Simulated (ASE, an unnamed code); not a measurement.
# Random rock-salt alloy of CaS and PbS (64 atoms): cost and accuracy of settings, part 2 of 3

One fixed geometry of random rock-salt alloy of CaS and PbS (64 atoms) is solved on a ladder of settings. A setting counts as converged where the r.m.s. difference of forces stays under 1 % of the r.m.s. force.

unnamed code; Kohn-Sham DFT, PBE, PAW (set soft_2), plane waves.

The cell: 24 Ca, 32 S and 8 Pb. The host structure and its lattice constant were typed by rule, without a check against the phase diagram. Only the Γ point is sampled in the main run, in a cell whose shortest periodic width is 12 Å. Spin–orbit coupling is left out.

So far. Step 3 (K-mesh 2×2×2): Forces differ from the reference by 24 meV/Å r.m.s., 9.1 % of their size, far over a tolerance of 1 %; the energy by -10 meV/atom, the pressure by -0.21 GPa and the gap by -0.048 eV. It took 2.7 min and 7 cycles; the reference's time can't be set against it, since the two runs asked for unlike analyses. This is the tighter run, so the reference isn't converged in this setting (nor is this run shown to be).

## (5) Functional PBE0

PBE0 mixes in a quarter of exact exchange at all ranges.

This step: Kohn-Sham DFT, PBE0, PAW (set soft_2), plane waves (unnamed code).

Input file input.yaml:

```yaml
crystal:
  lattice:
    - [11.503, 0.0, 0.0]
    - [0.0, 11.503, 0.0]
    - [0.0, 0.0, 11.503]
  atoms:
    [... the 64 atom lines of step 2 ...]
kpoints:
  mp_grid: { grid: [1, 1, 1] }
hamiltonian:
  xc: pbe0
scf:
  occupations: { method: fermi_dirac, width: 0.05 }
output:
  forces: true
  stress: true
  populations: intrinsic
  dos:
    method: { smearing: { sigma: 0.1 } }
    de: 0.1
    projected: { site_lists: { Ca: [Ca], Pb: [Pb], S: [S] } }
  eigenvalues: true
```

Command:

```
$ dft run input.yaml --threads 8 --pin off --max-ram 15872MiB --backend cpu --events-out ev --progress --plain --runs-dir out
```

Numbers of over 12 decimals in the logs are rounded to 6 here.

Log:

```text
Warning: output.stress: scf.convergence.dr2_threshold = 1e-7 eV (the SCF's general default) is looser than the 1.6e-9 eV advised for a printed stress (1e-10 eV for each atom of the cell: 64, of which 16 are counted). What an SCF threshold leaves in a stress goes as its square root, and in the free energy as the threshold itself, and one threshold admits the most on a small cell: [...]
Warning: output.stress: scf.exx.energy_threshold = 1e-6 eV is looser than the 1.6e-7 eV advised for a stress under a hybrid functional (1e-8 eV for each atom of the cell: 64, of which 16 are counted). Every SCF of the exchange loop can meet its threshold on dr2 while the loop round them stops early: [...]
[...]
Crystal: 64 atoms, lattice volume = 1522.066 Å³
Basis set: ecut = 420 eV, 29711 PW (Γ), exchange–correlation on 160×160×160 points (8 copies of the dense FFT grid, shifted against one another)
Bands: 336, of which v1, the nominal top of the filled ones, is band 272 counted from 1 (271 counted from 0)
Symmetry: 1 space group operations
[...]
k-points: 1
[...]
SCF iter   1: F=—  HF=-167831.858952 eV  |F-HF|=—  |Δ(HF+E_count)|=         —  Δρ=3.24e-3  dr2=2.01e-1  ethr=1.77e-3  ⟨swp⟩=19.0  Hψ=2467  notcnv=0  reapply=1
[...]
iter 5 solved again at ethr=2.27e-8 eV; its pass at ethr=3.19e-7 eV (dr2=1.23e-4 eV) is discarded
SCF iter   5: F=-167831.885806 eV  HF=-167831.885848 eV  |F-HF|=4.14e-5  |Δ(HF+E_count)|=   1.84e-4  Δρ=6.72e-5  dr2=9.68e-5  ethr=2.27e-8  ⟨swp⟩=5.0  Hψ=1497  notcnv=0
eigensolver tolerance schedule: the retry pair's looser diagonalisation over-reported the residual by 0.27 of it (diagonalisation noise at 0.30 of the residual, at the tolerance the schedule requests for it); recorded, not acted on — ethr = c·dr2/N_el stays at c = 1.0e-1
SCF 1 stopped early in 5 iterations: F = -167831.885806 eV  dr2 = 9.68e-5
[...]
Exchange kernel: α = 0.2500, full range, Wigner–Seitz truncation, v(0) = 4534.8728 eV·Å³, q-mesh 1×1×1, nearest image of the exchange supercell L = 11.50 Å, pair-density grid 54×54×54, without the augmentation charges, whose exchange is taken in its separable form (sized by the pseudopotential files, 80×80×80 at the most)
Frozen-core exchange: fock
SCF iter   1: F=—  HF=-167890.092161 eV  |F-HF|=—  |Δ(HF+E_count)|=         —  Δρ=4.02e-3  dr2=3.08e-1  ethr=1.78e-7  ⟨swp⟩=18.0  Hψ=2540  notcnv=0
[...]
SCF iter   6: F=—  HF=-167890.209119 eV  |F-HF|=—  |Δ(HF+E_count)|=   5.34e-4  Δρ=4.48e-5  dr2=1.31e-4  ethr=1.48e-7  ⟨swp⟩=5.0  Hψ=780  notcnv=0
SCF iter   7: F=-167890.209188 eV  HF=-167890.209096 eV  |F-HF|=9.14e-5  |Δ(HF+E_count)|=   2.21e-5  Δρ=1.90e-5  dr2=3.15e-5  ethr=1.90e-8  ⟨swp⟩=5.0  Hψ=849  notcnv=0
SCF 2 stopped early in 7 iterations: F = -167890.209188 eV  dr2 = 3.15e-5
  Residual-converged pass: ⟨swp⟩=5.0  Hψ=987  notcnv=0  max |occ|·‖R‖ = 6.2e-6 eV (tolerance 6.7e-6 eV)  dr2=3.24e-5  dr2_onsite=6.53e-7  max |Δocc| = 1.4e-20
[...]
hybrid outer 1: dexx = +3.010e-1 eV, tail = 2.77e-4 eV
[...]
Frozen-core exchange: fock
SCF iter   1: F=—  HF=-167890.207486 eV  |F-HF|=—  |Δ(HF+E_count)|=         —  Δρ=3.32e-5  dr2=4.11e-5  ethr=2.54e-7  ⟨swp⟩=12.0  Hψ=1114  notcnv=0
[...]
SCF iter   6: F=—  HF=-167890.207504 eV  |F-HF|=—  |Δ(HF+E_count)|=   1.25e-8  Δρ=4.38e-7  dr2=1.94e-8  ethr=9.20e-12  ⟨swp⟩=7.0  Hψ=959  notcnv=0  defer=35
SCF iter   7: F=-167890.207504 eV  HF=-167890.207504 eV  |F-HF|=6.26e-9  |Δ(HF+E_count)|=   7.61e-8  Δρ=5.67e-7  dr2=9.00e-9  ethr=4.29e-12 (applied; sched 1.25e-12)  ⟨swp⟩=9.0  Hψ=1181  notcnv=0  defer=39
SCF 3 converged in 7 iterations: F = -167890.207504 eV  dr2 = 9.00e-9
[...]
hybrid outer 2: dexx = +2.999e-5 eV, tail = 5.04e-8 eV, Δε = 2.86e-3 eV (about 4.31e-5 eV left of the loop's levels), ΔF = 1.21e-2 eV/Å (tail 6.36e-4)
hybrid SCF converged: 2 outer / 14 inner (+5 warm-up), last move |dexx| = 3.00e-5 eV, tail = 5.04e-8 eV
Stability not checked: this state was not tested for a lower state beside it, because the functional holds exact exchange (a hybrid, or Hartree-Fock), whose exchange loop this test does not read (fock_operator; see scf.lower_state_search)
Free energy (F): -167890.207504 eV
Frozen-core exchange: fock
[...]
Internal energy: -167890.207504 eV  (E = F + TS)
E sigma→0 (E₀):  -167890.207504 eV
Fermi energy:    8.119216 eV
[...]
Σ components = -167890.207504   (vs F -167890.207504, Δ=0.00e0)
--- Forces (eV/Å), atoms counted from 1 ---
  atom   1  Ca    -0.03983852    -0.26851824    -0.05107013
  atom   2  S      0.03592904     0.43521448    -0.00302110
  atom   3  Pb     0.10276830    -0.19340777     0.18529786
  atom   4  S     -0.15359652     0.05776067    -0.43255916
[...]
atom  64  S      0.00000245     0.20178453     0.06088929
  max |Σ_I F_I| component: 1.99e-4 eV/Å
--- Stress (GPa, compression-positive) ---
        1.290180      -0.002539      -0.005027
       -0.002539       1.318254       0.002105
       -0.005027       0.002105       1.305376
  P = ⅓ Tr σ = 1.3046 GPa (13.046 kbar)
--- Band table (eV) ---
[...]
--- intrinsic populations: 64 sites ---
  site symbol       q [e]
     0     Ca      8.4414
     1      S      7.3805
     2     Pb     13.5114
[...]
63      S      7.5713
  spilling = 0.000000 (of n_electrons = 544.000000)
```

Run time: 5.4 min. Hardware: 8 threads of Arm Neoverse N1, shared host; peak memory 4.1 GiB; 41 min of CPU time.

The program notes that the exchange threshold is loose for the stress and the SCF threshold is loose for the stress.

Forces differ from the reference by 14 meV/Å r.m.s., 5.3 % of their size; the pressure by -0.71 GPa and the gap by +1.5 eV. It took 5.4 min and 19 cycles; the reference's time can't be set against it, since the two runs asked for unlike analyses.

## (6) Accuracy low

The program's preset is set to low. The cutoff stays at 420 eV, so this doesn't test the plane-wave basis.

This step: Kohn-Sham DFT, PBE, PAW (set soft_2), plane waves (unnamed code).

input.yaml, the sections that differ from step 5:

```yaml
hamiltonian:
  xc: pbe
output:
  forces: true
  stress: true
  populations: true
  dos:
    method: { smearing: { sigma: 0.15 } }
    de: 0.1
    projected: { site_lists: { Ca: [Ca], Pb: [Pb], S: [S] } }
  eigenvalues: true
accuracy: low
# crystal, kpoints, scf: as in step 5
```

Log:

```text
[...]
Crystal: 64 atoms, lattice volume = 1522.066 Å³
Basis set: ecut = 420 eV, 29711 PW (Γ), exchange–correlation on 160×160×160 points (8 copies of the dense FFT grid, shifted against one another)
Bands: 336, of which v1, the nominal top of the filled ones, is band 272 counted from 1 (271 counted from 0)
Symmetry: 1 space group operations
[...]
k-points: 1
[...]
SCF iter   1: F=—  HF=-167831.946974 eV  |F-HF|=—  |Δ(HF+E_count)|=         —  Δρ=3.24e-3  dr2=1.97e-1  ethr=1.77e-3  ⟨swp⟩=12.0  Hψ=1818  notcnv=0  defer=17
[...]
SCF iter   8: F=-167831.924135 eV  HF=-167831.924135 eV  |F-HF|=7.13e-9  |Δ(HF+E_count)|=   1.89e-7  Δρ=8.74e-7  dr2=2.12e-8  ethr=1.84e-11  ⟨swp⟩=16.0  Hψ=2043  notcnv=0
SCF 1 converged in 8 iterations: F = -167831.924135 eV  dr2 = 2.12e-8
[...]
SCF converged after 8 iterations
Free energy (F): -167831.924135 eV
[...]
Internal energy: -167831.924135 eV  (E = F + TS)
E sigma→0 (E₀):  -167831.924135 eV
Entropy (-TS):   -0.000000 eV (-0.000 meV/atom)
Fermi energy:    8.111553 eV
[...]
--- Forces (eV/Å), atoms counted from 1 ---
  atom   1  Ca    -0.03914200    -0.25546325    -0.04926243
  atom   2  S      0.03423356     0.46800257    -0.00174837
  atom   3  Pb     0.10180017    -0.19103699     0.17192074
  atom   4  S     -0.16334170     0.05813081    -0.46557747
  atom   5  Ca    -0.01042479     0.00405300    -0.23184076
  atom   6  S     -0.05835113    -0.46005349    -0.40081144
  atom   7  Ca     0.11317736     0.09866734     0.00463382
  atom   8  S     -0.15861234     0.13432092    -0.50796310
  atom   9  Pb    -0.22384196    -0.07794119     0.02149900
  atom  10  S      0.79520102    -0.42682604     0.08179988
  atom  11  Ca     0.06206491    -0.03272760    -0.09918274
  atom  12  S      0.18857576    -0.03752647     0.55850660
  atom  13  Ca    -0.07943291    -0.10688954     0.17252007
  atom  14  S      0.06376573     0.05177505     0.48075039
[...]
atom  63  Ca     0.14999644    -0.14025373    -0.00284548
  atom  64  S      0.00354990     0.18716121     0.06115625
  max |Σ_I F_I| component: 9.57e-5 eV/Å
--- Stress (GPa, compression-positive) ---
        2.000875      -0.003275      -0.004969
       -0.003275       2.032737       0.002030
       -0.004969       0.002030       2.017552
  P = ⅓ Tr σ = 2.0171 GPa (20.171 kbar)
--- Band table (eV) ---
[...]
--- Löwdin populations: 64 sites ---
  site symbol       q [e]
     0     Ca      8.4389
     1      S      7.1437
     2     Pb     13.5335
[...]
63      S      7.3108
  spilling = 0.012866 (of n_electrons = 544.000000)
```

Run time: 17 s. Hardware: 8 threads; peak memory 1.8 GiB; 2.1 min of CPU time.

Forces differ from the reference by 0 meV/Å r.m.s., 2.0e-4 % of their size. The change had no effect here: energy, forces and cycles are those of the reference.

## (7) The ladder side by side

Each row is set against the plane-wave reference (Kohn-Sham DFT, PBE, PAW (set soft_2), plane waves; r.m.s. force component 0.262 eV/Å). Energies are set beside the reference only for runs with its functional, potentials and electron count. Times are for 8 threads of Arm Neoverse N1, shared host. The reference's time includes grids, which some other runs skip.

| run | Δ force, r.m.s. (meV/Å) | share of r.m.s. force (%) | Δ energy (meV/atom) | Δ pressure (GPa) | Δ gap (eV) | cycles | time | host memory (GiB) |
| --- | --- | --- | --- | --- | --- | --- | --- | --- |
| reference | - | - | - | - | - | 8 | 20 s | 1.8 |
| k-mesh 2×2×2 | 23.9 | 9.13 | -10.1 | -0.210 | -0.0475 | 7 | 2.7 min | 12 |
| JTH PAW set (1800 eV) | 2.23 | 0.850 | - | 0.0135 | 0.0079 | 12 | 3.4 min | 14 |
| functional PBE0 | 13.8 | 5.25 | - | -0.713 | 1.54 | 19 | 5.4 min | 4.1 |
| accuracy low | 0 | 2.0e-4 | 0 | 0 | 0 | 8 | 17 s | 1.8 |

## (8) What the reference run shows

With the settings judged, the reference run is read for its physics.

Length of the force by element:

| element | coordination | atoms | mean length of the force (eV/Å) | spread | least | most |
| --- | --- | --- | --- | --- | --- | --- |
| Ca | all | 24 | 0.172 | 0.0493 | 0.0627 | 0.263 |
| Pb | all | 8 | 0.220 | 0.0786 | 0.0544 | 0.340 |
| S | all | 32 | 0.565 | 0.235 | 0.0749 | 1.01 |

Intrinsic-atomic-orbital charges by element:

| element | coordination | atoms | mean charge (e) | spread | least | most |
| --- | --- | --- | --- | --- | --- | --- |
| Ca | all | 24 | 1.56 | 0.0172 | 1.53 | 1.59 |
| Pb | all | 8 | 0.390 | 0.0258 | 0.337 | 0.416 |
| S | all | 32 | -1.27 | 0.168 | -1.57 | -0.857 |

Charge against the make-up of the first shell:

| Pb neighbours of S | atoms | mean charge (e) |
| --- | --- | --- |
| 0 | 3 | -1.56 |
| 1 | 16 | -1.35 |
| 2 | 8 | -1.17 |
| 3 | 4 | -1.01 |
| 4 | 1 | -0.857 |

Density of states as counts of states in windows of 0.5 eV (from the Fermi level), total and the larger projections:

| from (eV) | to (eV) | total | S p | Pb p | Pb s |
| --- | --- | --- | --- | --- | --- |
| -10 | -9.5 | 0.0 | 0.0 | 0.0 | 0.0 |
| -9.5 | -9 | 0.1 | 0.0 | 0.0 | 0.1 |
| -9 | -8.5 | 6.4 | 1.6 | 0.0 | 4.2 |
| -8.5 | -8 | 5.4 | 1.1 | 0.0 | 3.6 |
| -8 | -7.5 | 4.0 | 0.8 | 0.0 | 2.6 |
| -7.5 | -5.5 | 0.0 | 0.0 | 0.0 | 0.0 |
| -5.5 | -5 | 1.8 | 1.2 | 0.6 | 0.0 |
| -5 | -4.5 | 8.9 | 6.2 | 1.7 | 0.0 |
| -4.5 | -4 | 29.7 | 22.3 | 3.8 | 0.1 |
| -4 | -3.5 | 27.4 | 22.0 | 2.0 | 0.1 |
| -3.5 | -3 | 29.0 | 25.8 | 0.9 | 0.1 |
| -3 | -2.5 | 48.7 | 45.5 | 0.4 | 0.0 |
| -2.5 | -2 | 30.3 | 27.7 | 0.2 | 0.8 |
| -2 | -1.5 | 8.7 | 7.3 | 0.1 | 0.7 |
| -1.5 | -1 | 3.6 | 2.5 | 0.0 | 0.8 |
| -1 | -0.5 | 3.9 | 2.7 | 0.0 | 0.9 |
| -0.5 | 0.5 | 0.0 | 0.0 | 0.0 | 0.0 |
| 0.5 | 1 | 3.3 | 0.0 | 0.0 | 0.0 |
| 1 | 1.5 | 8.2 | 0.3 | 3.8 | 0.0 |
| 1.5 | 2 | 14.4 | 0.4 | 1.7 | 0.0 |
| 2 | 2.5 | 4.9 | 0.6 | 2.5 | 0.0 |
| 2.5 | 3 | 21.3 | 2.3 | 6.4 | 0.1 |

Between -26 and -10 eV lie 288 more states.

The stored curve holds about 496 of the 544 electrons; the rest, give or take the few that broadening carries across the Fermi level, lie in deeper levels below its range.

The levels nearest the highest filled one (over half full), pooled over k-points and spins:

| level less the highest filled one (eV) | occupation |
| --- | --- |
| -0.990 | 2 |
| -0.949 | 2 |
| -0.514 | 2 |
| -0.0816 | 2 |
| -0.0522 | 2 |
| 0 | 2 |
| 1.90 | 0 |
| 1.90 | 0 |
| 1.91 | 0 |
| 2.26 | 0 |
| 2.30 | 0 |
| 2.32 | 0 |

Valence density in the ac plane at fractional y = 0.000, with atoms of Ca and S and Pb within 0.2 Å of it. It is the smooth field of the valence electrons, not physical close to the nuclei.

Ten steps, logarithmic in the rise over the least value, from '_' (0.05 × 1e0 e/Å³) to '@' (8.46 × 1e0 e/Å³), each cell a mean:
```
%%##++::::--++++==++==--..--**%%%%##++::::==++++==++==::..--**%%
++==::__..::====++==--..__..--++++==::__..::====++==--..__..--++
::..________..::::::..______....::..________..::::::..______....
----::______..::::..______..::------::..____..::--::______..::--
++++==::....==**##++--....--==++++++==::..::++####**--....--==++
--++++--..--##%%@@%%++::::==++==--++++--..--##@@@@%%++::::==++==
==++==--..--**%%@@%%++::::--++++==++==--..--**%%%%##==..::--++++
====--..__..--++**==::__..::====++==--..__..--++++==..__..::--==
--::..______....::..________..::::::..______....::..______..::::
==--::..__..::------..______..::::::______..::------::..__..::--
##**==::::--==++++++--::....==**##**--....--==++++++==::..--++##
@@%%**--::==++====++==--..--**%%@@%%++::::==++==--++++--::==##@@
@@%%**--::==++++==++==::..--**%%%%##++::::--++++==++==--::==**%%
**++--::..::==++++==--..__..--++**==::__..::--==++==--....::==**
--::..____..::::::::..______....::..________..::::::..______::::
----::..____..----::______..::------::..____..::--::______..::--
++++==::..::++####**--....--==++++++==::..::++####**--....--==++
--++++--..--##@@@@%%++::::==++==--++++--..--##@@@@%%++::::==++==
==++==--..--**%%%%##==..::--++++==++==--..--**%%%%##==..::--++++
++==--..____--++++==..__..::====++==--..__..--++++==..__..::====
::::..______........________..::::::..______....::..________..::
--::______..::------::______..::--::______..::------::______..::
##**--....--==++++++==::....==**##**--....--==++++++==::....==**
@@%%++::::==++==--++++--..--**%%@@%%++::::==++==--++==--..--**%%
```
Columns run along a (11.5 Å), rows up along c (11.5 Å). Atoms in or near the plane, at fractional coordinates: Ca at (0.00, 0.00), S at (0.25, 0.00), Ca at (0.25, 0.25), S at (0.00, 0.25), Pb at (0.00, 0.50), S at (0.25, 0.50), Ca at (0.25, 0.75), S at (0.00, 0.75), Ca at (0.50, 0.00), S at (0.75, 0.00), Ca at (0.75, 0.25), S at (0.50, 0.25), Ca at (0.50, 0.50), S at (0.75, 0.50) and more.

Electrostatic potential energy in the ac plane at fractional y = 0.000, with atoms of Ca and S and Pb within 0.2 Å of it. With pseudopotentials it is smooth inside the atoms' cores, unlike the true potential.

Ten even steps from '_' (-50 eV) to '@' (10 eV), each cell a mean:
```
__::**%%@@@@++--====##@@@@%%++..__::**%%@@%%++--====##@@@@%%++..
**##%%@@@@@@%%##**##@@@@@@@@%%**++**%%@@@@@@%%##**%%@@@@@@@@%%**
@@@@@@@@@@@@@@@@@@@@@@@@@@@@@@@@@@@@@@@@@@@@@@@@@@@@@@@@@@@@@@@@
@@@@@@@@@@@@@@%%%%%%@@@@@@@@@@@@@@@@@@@@@@@@@@%%%%%%@@@@@@@@@@@@
==**%%@@@@%%##==--++%%@@@@@@##++==**%%@@@@%%**----++##@@@@@@##++
==--**@@@@%%--____..**%%@@%%==--==--**@@@@##--____..**%%@@%%====
--==##@@@@%%==____..**%%@@%%++--==--##@@@@%%==..__::**@@@@%%++--
**%%@@@@@@@@##**++**%%@@@@@@%%##**##@@@@@@@@%%****##%%@@@@@@%%##
@@@@@@@@@@@@@@@@@@@@@@@@@@@@@@@@@@@@@@@@@@@@@@@@@@@@@@@@@@@@@@@@
##%%@@@@@@@@@@@@@@@@@@@@@@@@@@%%%%%%@@@@@@@@@@@@@@@@@@@@@@@@%%%%
----**%%@@@@##++==**@@@@@@%%##==--++##@@@@@@##++==++%%@@@@%%++--
++----%%@@%%======--##@@@@##==____..**%%@@%%======--**@@@@**--==
==--==%%@@%%++--====##@@@@%%==____::**%%@@@@++----==##@@@@##----
==++##@@@@@@%%****##@@@@@@@@##**++**%%@@@@@@%%##**##@@@@@@@@##==
%%@@@@@@@@@@@@@@@@@@@@@@@@@@@@@@@@@@@@@@@@@@@@@@@@@@@@@@@@@@@@@@
@@@@@@@@@@@@%%%%%%%%@@@@@@@@@@@@@@@@@@@@@@@@@@%%%%%%@@@@@@@@@@@@
==**%%@@@@%%**----++##@@@@@@##++==**%%@@@@%%**----++##@@@@@@##++
==--**@@@@##--____..**%%@@%%==--==--**@@@@##--____..**%%@@%%==--
==--##@@@@%%==..__::**@@@@%%++--==--##@@@@%%==..__::**@@@@%%++--
**##@@@@@@@@%%****##%%@@@@@@%%##**##@@@@@@@@##****##%%@@@@@@%%##
@@@@@@@@@@@@@@@@@@@@@@@@@@@@@@@@@@@@@@@@@@@@@@@@@@@@@@@@@@@@@@@@
%%%%@@@@@@@@@@@@@@@@@@@@@@@@@@%%%%%%@@@@@@@@@@@@@@@@@@@@@@@@@@%%
--++##@@@@@@##++==**%%@@@@%%**==--++##@@@@@@##++==**%%@@@@%%**==
__..++%%@@%%======--**@@@@%%==____..++%%@@%%======--##@@@@##==__
```
Columns run along a (11.5 Å; values clipped at the 3rd and 97th percentile), rows up along c (11.5 Å). Atoms in or near the plane, at fractional coordinates: Ca at (0.00, 0.00), S at (0.25, 0.00), Ca at (0.25, 0.25), S at (0.00, 0.25), Pb at (0.00, 0.50), S at (0.25, 0.50), Ca at (0.25, 0.75), S at (0.00, 0.75), Ca at (0.50, 0.00), S at (0.75, 0.00), Ca at (0.75, 0.25), S at (0.50, 0.25), Ca at (0.50, 0.50), S at (0.75, 0.50) and more.

Mean intrinsic-atomic-orbital charges: Ca +1.56, Pb +0.39, S -1.27 e. The charge on S changes by +0.177 e for each Pb neighbour that takes the place of another kind, on average.

(Continued in part 3 of 3.)

[Logs are printed without paths, hosts, clocks, repeated set-up lines and the standing remarks that a program may print on its own settings, such as how far it seeks lower states.]

[Hosts, paths, dates, database ids (printed as entryN), source tags and the programs' standing remarks are cut or masked in the printed files.]
